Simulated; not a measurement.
# What other settings do to the phonons of Cs3P (model cell, started as anti-ReO3 type), part 2 of 2

Which inputs matter for the phonons of Cs3P (model cell, started as anti-ReO3 type), and which break the run?

DFT PBEsol, scalar-relativistic, plane waves, PAW.

So far. Step 2 (Modes at Γ): Before it was imposed, the acoustic sum rule was missed by 4.9e-5 eV/Å². Small misses are needed for a sound result but don't prove that mesh and cutoff are converged. The lowest optical mode is real, 11.2 cm⁻¹.

The structure was built from a prototype and need not be the compound's stable phase.

## Step 4: Test: listed wavevectors

The change under test: listed wavevectors. Wavevectors can be solved one by one, with no interpolation.

Input file input.yaml:

```yaml
crystal:
  lattice:
    - [6.9449009463, 0.0, 0.0]
    - [0.0, 6.9449009463, 0.0]
    - [0.0, 0.0, 6.9449009463]
  atoms:
    - { symbol: P, position: [0.0, 0.0, 0.0] }
    - { symbol: Cs, position: [0.5, 0.0, 0.0] }
    - { symbol: Cs, position: [0.0, 0.5, 0.0] }
    - { symbol: Cs, position: [0.0, 0.0, 0.5] }
kpoints:
  mp_grid: { grid: [6, 6, 6] }
hamiltonian:
  xc: pbesol
scf:
  occupations: { method: methfessel_paxton, width: 0.15 }
output:
  eigenvalues: true
phonons:
  method: dfpt
  qpoints: [[0.5, 0, 0], [0.5, 0.5, 0], [0.25, 0, 0]]
```

Command:

```sh
$ dft run input.yaml --threads 4 --pin off --max-ram 7168MiB --backend cpu --events-out ev --progress --plain --runs-dir out
```

Numbers of over 12 decimals in the logs are rounded to 6 here.

The log of the run:

```text
Warning: the 6x6x6 k mesh does not hold 1 of the 3 requested q, among them q = (0.25, 0, 0) of phonons.qpoints (the mesh's divisions times q: (1.5, 0, 0)), which it misses, and the deck smears. If the converged state has partly filled bands (fractional occupations, or a band filled at one k or k + q and empty at another: a metal; a gapped crystal whose smearing reaches a band edge, as Fermi-Dirac does for a gap under about twenty widths; or one whose k mesh leaves the Fermi level beyond a band edge at some k + q) the run will refuse this, after the SCF or at the pair pass of the first q whose k + q partners show such bands. [rest of the remark cut]
Warning: the 6x6x6 k mesh does not hold 1 of the 3 requested q, among them q = (0.25, 0, 0) of phonons.qpoints (the mesh's divisions times q: (1.5, 0, 0)), which it misses. Where each spin channel of the converged state fills one whole number of bands, its own, at every k and k + q (a gapped crystal under scf.occupations.method: fixed, without spin polarisation, is such a state), the run solves such a q all the same, [...]
Engine: dft, aarch64-unknown-linux-gnu
Pseudopotentials: kind: paw
Pseudopotential: P, paw, valence charge 5, recommended cutoff 420 eV (normal), P.paw
Pseudopotential: Cs, paw, valence charge 9, recommended cutoff 420 eV (normal), Cs.paw
Functional definition: PBEsol
  exchange = pbesol_x
  correlation = pbesol_c
Crystal: 4 atoms, lattice volume = 334.964 Å³
Basis set: ecut = 420 eV (smoothed over ±3.0 %; plane waves to 437.0 eV, density to 1747.9 eV), 6979 PW (Γ), exchange–correlation on 96×96×96 points (8 copies of the dense FFT grid, shifted against one another)
Bands: 20, of which v1, the nominal top of the filled ones, is band 16 counted from 1 (15 counted from 0)
Symmetry: 48 space group operations
k-points: 40 of 216 (irreducible under 8 space group operations, time reversal used)
Non-local potential: P, projectors of the file, l = 0: 2, l = 1: 2, l = 2: 2
Non-local potential: Cs, projectors of the file, l = 0: 3, l = 1: 2, l = 2: 2, l = 3: 2
PAW form: soft (Blöchl's): semilocal exchange-correlation on the pseudo side does not see the compensation charge
PAW frozen core: P, regenerated for the run's functional, and the local potential with it (the file was generated under x = pbe(κ = 0.804, μ = 0.219515), c = pbe(β = 0.066725))
PAW frozen core: Cs, regenerated for the run's functional, and the local potential with it (the file was generated under x = pbe(κ = 0.804, μ = 0.219515), c = pbe(β = 0.066725))
PAW one-centre angular grid: P, 110 points (default); XC on 64 Gauss nodes
PAW one-centre angular grid: Cs, 194 points (default); XC on 64 Gauss nodes
Initial density: superposition of atomic densities (neutral atoms: chi_scale 0, normalization atom), corrected by the library's trained network
[...]
SCF iter   4: F=—  HF=-17497.572262 eV  |F-HF|=—  |Δ(HF+E_count)|=   8.98e-5  S|Δr|=    0.00e0  Δρ=7.16e-5  dr2=3.61e-5  ethr=1.47e-6  ⟨swp⟩=2.5  Hψ=1523  notcnv=0
SCF iter   5: F=—  HF=-17497.572276 eV  |F-HF|=—  |Δ(HF+E_count)|=   1.39e-5  S|Δr|=    0.00e0  Δρ=2.54e-5  dr2=1.68e-5  ethr=1.13e-7  ⟨swp⟩=2.6  Hψ=1451  notcnv=0
SCF iter   6: F=—  HF=-17497.572277 eV  |F-HF|=—  |Δ(HF+E_count)|=   1.26e-6  S|Δr|=    0.00e0  Δρ=6.60e-6  dr2=2.54e-7  ethr=5.25e-8  ⟨swp⟩=2.1  Hψ=966  notcnv=0
SCF iter   7: F=—  HF=-17497.572362 eV  |F-HF|=—  |Δ(HF+E_count)|=   8.47e-5  S|Δr|=    0.00e0  Δρ=1.77e-6  dr2=4.29e-8  ethr=7.93e-10  ⟨swp⟩=2.6  Hψ=1437  notcnv=0
SCF iter   8: F=—  HF=-17497.572362 eV  |F-HF|=—  |Δ(HF+E_count)|=   1.52e-8  S|Δr|=    0.00e0  Δρ=5.27e-7  dr2=1.32e-9  ethr=1.34e-10  ⟨swp⟩=2.9  Hψ=1539  notcnv=0
SCF iter   9: F=—  HF=-17497.572362 eV  |F-HF|=—  |Δ(HF+E_count)|=  4.98e-10  S|Δr|=    0.00e0  Δρ=1.28e-7  dr2=8.61e-11  ethr=4.12e-12  ⟨swp⟩=2.5  Hψ=1489  notcnv=0
SCF iter  10: F=-17497.572362 eV  HF=-17497.572362 eV  |F-HF|=0.00e0  |Δ(HF+E_count)|=  2.26e-10  S|Δr|=    0.00e0  Δρ=2.47e-8  dr2=4.43e-12  ethr=1.00e-12  ⟨swp⟩=11.1  Hψ=5058  notcnv=0
SCF 1 converged in 10 iterations: F = -17497.572362 eV  dr2 = 4.43e-12
[...]
DFPT response loops at Γ: preconditioner auto → none (partly filled bands, converged f_vac=0.288); β = 0.50; Broyden in place of MSR1
Step failed. What follows is not a result of the run: it is the report of the last solve that finished, which converged after 10 SCF iterations.
Free energy (F): -17497.572362 eV
Harris-Foulkes:  -17497.572362 eV  (|F-HF|=0.00e0)
Internal energy: -17497.561211 eV  (E = F + TS)
E sigma→0 (E₀):  -17497.569574 eV
Entropy (-TS):   -0.011151 eV (-2.788 meV/atom)
Fermi energy:    2.427460 eV
--- Per-component energies (eV) ---
  E_band       = -254.340473
  E_kinetic    = 494.966036
  E_local      = -1492.890013  (includes V_loc(G=0)·N_el)
  E_nonlocal   = 127.695665
  E_hartree    = 562.668219
  E_xc         = -577.138951
  E_vxc        = -436.527485  (∫ρ·V_xc dr)
  E_paw        = -15504.683978  (= ΣΔE_a)
  E_vpaw       = -72.921130  (= ΣTr[D̂ρ^β])
  E_aug_tail   = -0.000002  (compensation charges beyond the density's cutoff)
  E_ewald      = -1108.656762
  E_core_change = 0.478576  (= ΣΔE_core)
  E_smearing   = -0.011151  (= −TS)
  E_closure    = -0.000000  (closes the sum)
  Σ components = -17497.572362   (vs F -17497.572362, Δ=0.00e0)
--- Band table (eV; the first three rows and the last of 40) ---
  k-point 0: bands = [... 12 lower, -5.6552, 1.6933, 2.5125, 2.5125, 2.5125, 3.6969, 3.6969, 4.3203]
  k-point 1: bands = [... 12 lower, -5.5507, 1.7480, 2.3057, 2.4761, 2.4761, 3.6200, 3.8292, 4.3606]
  k-point 2: bands = [... 12 lower, -5.3554, 1.6251, 2.3003, 2.4105, 2.4105, 3.2526, 4.1830, 4.4009]
  k-point 39: bands = [... 12 lower, -4.7288, 1.2976, 1.2976, 1.2976, 3.0142, 4.2462, 4.2462, 4.2462]
End of that report.
Error: the 6x6x6 k mesh cannot serve 1 of the 3 requested q, among them q = (0.25, 0, 0) of phonons.qpoints (the mesh's divisions times q: (1.5, 0, 0)), which it misses, and this state has partly filled bands (fractional occupations, or a band filled at one k or k + q and empty at another: a metal; a gapped crystal whose smearing reaches a band edge, as Fermi-Dirac does for a gap under about twenty widths; or one who [...]
```

It took 9 s on 4 threads of Arm Neoverse V1, shared host; peak memory 1.3 GiB.

The run ended with an error after its SCF cycle had converged; no result of it is taken.

The program's message: “the 6x6x6 k mesh cannot serve 1 of the 3 requested q, among them q = (0.25, 0, 0) of phonons.qpoints (the mesh's divisions times q: (1.5, 0, 0)), which it misses, and this state has partly filled band …”

## Step 5: Test: a typed displacement of 0.01 Å

The change under test: a typed displacement of 0.01 Å. A short step drowns in force noise and a long one picks up anharmonic terms. Against the base run the input also has finite displacements, to which this key belongs, in place of linear response, in the unit cell.

Changes to input.yaml since step 4:

```diff
@@ -19,3 +19,4 @@
 phonons:
-  method: dfpt
-  qpoints: [[0.5, 0, 0], [0.5, 0.5, 0], [0.25, 0, 0]]
+  method: fd
+  supercell: [1, 1, 1]
+  amplitude: 0.01
```

The log of the run:

```text
[...]
Crystal: 4 atoms, lattice volume = 334.964 Å³
Basis set: ecut = 420 eV, 6619 PW (Γ), exchange–correlation on 96×96×96 points (8 copies of the dense FFT grid, shifted against one another)
Bands: 20, of which v1, the nominal top of the filled ones, is band 16 counted from 1 (15 counted from 0)
Symmetry: 48 space group operations
k-points: 20 of 216
[...]
SCF iter   1: F=—  HF=-17497.597678 eV  |F-HF|=—  |Δ(HF+E_count)|=         —  Δρ=3.66e-3  dr2=2.02e-1  ethr=1.77e-3  ⟨swp⟩=8.2  Hψ=2249  notcnv=0
[...]
SCF iter   9: F=-17497.572368 eV  HF=-17497.572368 eV  |F-HF|=1.42e-10  |Δ(HF+E_count)|=  7.71e-10  S|Δr|=    0.00e0  Δρ=1.41e-7  dr2=9.96e-11  ethr=3.13e-12  ⟨swp⟩=9.0  Hψ=2167  notcnv=0
SCF 1 converged in 9 iterations: F = -17497.572368 eV  dr2 = 9.96e-11
[...]
Symmetry: 6 space group operations
k-points: 32 of 216 (time reversal used)
[...]
iter 1 solved again at ethr=1.56e-7 eV; its pass at ethr=3.10e-3 eV (dr2=5.00e-5 eV) is discarded
[...]
SCF iter   8: F=-17497.572310 eV  HF=-17497.572310 eV  |F-HF|=1.82e-11  |Δ(HF+E_count)|=  1.24e-10  S|Δr|=    0.00e0  Δρ=5.34e-8  dr2=2.36e-11  ethr=1.00e-12  ⟨swp⟩=5.2  Hψ=2458  notcnv=0
SCF 2 converged in 8 iterations: F = -17497.572310 eV  dr2 = 2.36e-11
[...]
Symmetry: 2 space group operations
k-points: 68 of 216 (time reversal used)
[...]
SCF iter   7: F=-17497.572333 eV  HF=-17497.572333 eV  |F-HF|=1.09e-11  |Δ(HF+E_count)|=  2.29e-10  S|Δr|=    0.00e0  Δρ=8.69e-8  dr2=4.89e-11  ethr=1.00e-12  ⟨swp⟩=4.6  Hψ=6448  notcnv=0
SCF 3 converged in 7 iterations: F = -17497.572333 eV  dr2 = 4.89e-11
SCF converged after 9 iterations
[...]
Free energy (F): -17497.572368 eV
[...]
Internal energy: -17497.561217 eV  (E = F + TS)
E sigma→0 (E₀):  -17497.569580 eV
Entropy (-TS):   -0.011151 eV (-2.788 meV/atom)
Fermi energy:    2.427460 eV
[...]
--- Band table (eV; the first three rows and the last of 20) ---
  k-point 0: bands = [... 12 lower, -5.6553, 1.6933, 2.5125, 2.5125, 2.5125, 3.6969, 3.6969, 4.3203]
  k-point 1: bands = [... 12 lower, -5.5507, 1.7480, 2.3057, 2.4761, 2.4761, 3.6200, 3.8292, 4.3606]
  k-point 2: bands = [... 12 lower, -5.3554, 1.6251, 2.3003, 2.4105, 2.4105, 3.2526, 4.1830, 4.4009]
  k-point 19: bands = [... 12 lower, -4.7288, 1.2976, 1.2976, 1.2976, 3.0142, 4.2463, 4.2463, 4.2463]
--- Phonons: 2 displaced members + reference (amplitude 0.01 Å, Σ member SCF iterations 15) ---
  symmetry images taken by strict's conditions (phonons.symmetry_images: auto; settled by no image being taken that strict refuses)
  ASR residual: 3.001e-4 → 0.000e0 eV/Å²; symmetrization residual: 8.606e-5 eV/Å²
  largest component of a force at the reference: 7.4e-30 eV/Å
  ASR residual per site (eV/Å²): 9.54e-5 3.00e-4 3.00e-4 3.00e-4
[...]
density of states and harmonic sums: on the 9×9×9 q-mesh, interpolated from the force constants of a 1×1×1 supercell (no non-analytic term)
  largest difference from the sums on the solved wave vectors: F 8.64e-1 eV, S 1.12e-3 and C_V 2.58e-4 eV/K
  zero-point energy: 0.033953 eV/cell   skipped modes (ω ≤ 0): 3   left out of the sums: 3.43e-4 of the cell's modes: C_V's classical limit lies that fraction below 3 k_B per atom; for a crystal, a wire or a layer, F and S can be off by more, and a phonons.interpolated_qmesh denser along its periods is the remedy for the sampling
```

Elapsed: 19 s, on 4 threads; peak memory 0.81 GiB.

Numbers from this step:

```
sum-rule residual before enforcement : 3.00e-4 eV/Å²
lowest optical zone-centre mode      : 11.2 cm⁻¹
```

Patterns of degenerate modes are one choice out of their space. Modes at Γ, with each element's share of the kinetic energy:

| mode | frequency (cm⁻¹) | symmetry | P % | Cs % |
| --- | --- | --- | --- | --- |
| 1 | 0.0 | acoustic | 7 | 93 |
| 2 | 0.0 | acoustic | 7 | 93 |
| 3 | 0.0 | acoustic | 7 | 93 |
| 4 | 11.2 | T2u | 0 | 100 |
| 5 | 11.2 | T2u | 0 | 100 |
| 6 | 11.2 | T2u | 0 | 100 |
| 7 | 29.1 | T1u | 19 | 81 |
| 8 | 29.1 | T1u | 19 | 81 |
| 9 | 29.1 | T1u | 19 | 81 |
| 10 | 116.6 | T1u | 74 | 26 |
| 11 | 116.6 | T1u | 74 | 26 |
| 12 | 116.6 | T1u | 74 | 26 |

With finite displacements and a typed displacement of 0.01 Å in place of linear response, the modes at Γ move by less than 0.1 cm⁻¹.

## Step 6: Summary of results

| Property | Result |
| --- | --- |
| highest optical mode at the zone centre (no LO-TO term), base | 117 cm⁻¹ |
| lowest optical zone-centre mode, base | 11.2 cm⁻¹ |
| highest optical mode at the zone centre (no LO-TO term), a typed displacement of 0.01 Å | 117 cm⁻¹ |
| lowest optical zone-centre mode, a typed displacement of 0.01 Å | 11.2 cm⁻¹ |

**Reading.** With three SCF iterations the run did not converge: too few SCF iterations. With listed wavevectors the run ended with an error. With finite displacements and a typed displacement of 0.01 Å in place of linear response, the modes at Γ move by less than 0.1 cm⁻¹. With no gap, or one that is small against the smearing, the frequencies hang on the k mesh and the smearing, most of all near Kohn anomalies. An optical mode within 15 cm⁻¹ of zero is at the mercy of small errors in the force constants, and even its sign is uncertain. Spin-orbit coupling is left out, which can matter for the heavy elements here. The starting cell was built on a prototype and not taken from a measurement, so the phase need not exist. These are harmonic frequencies at zero temperature: anharmonic shifts, linewidths and thermal expansion are left out.

[Logs are printed without paths, hosts, clocks, repeated set-up lines and the standing remarks that a program may print on its own settings, such as how far it seeks lower states.]

[Hosts, paths, dates, database ids (printed as entryN), source tags and the programs' standing remarks are cut or masked in the printed files.]
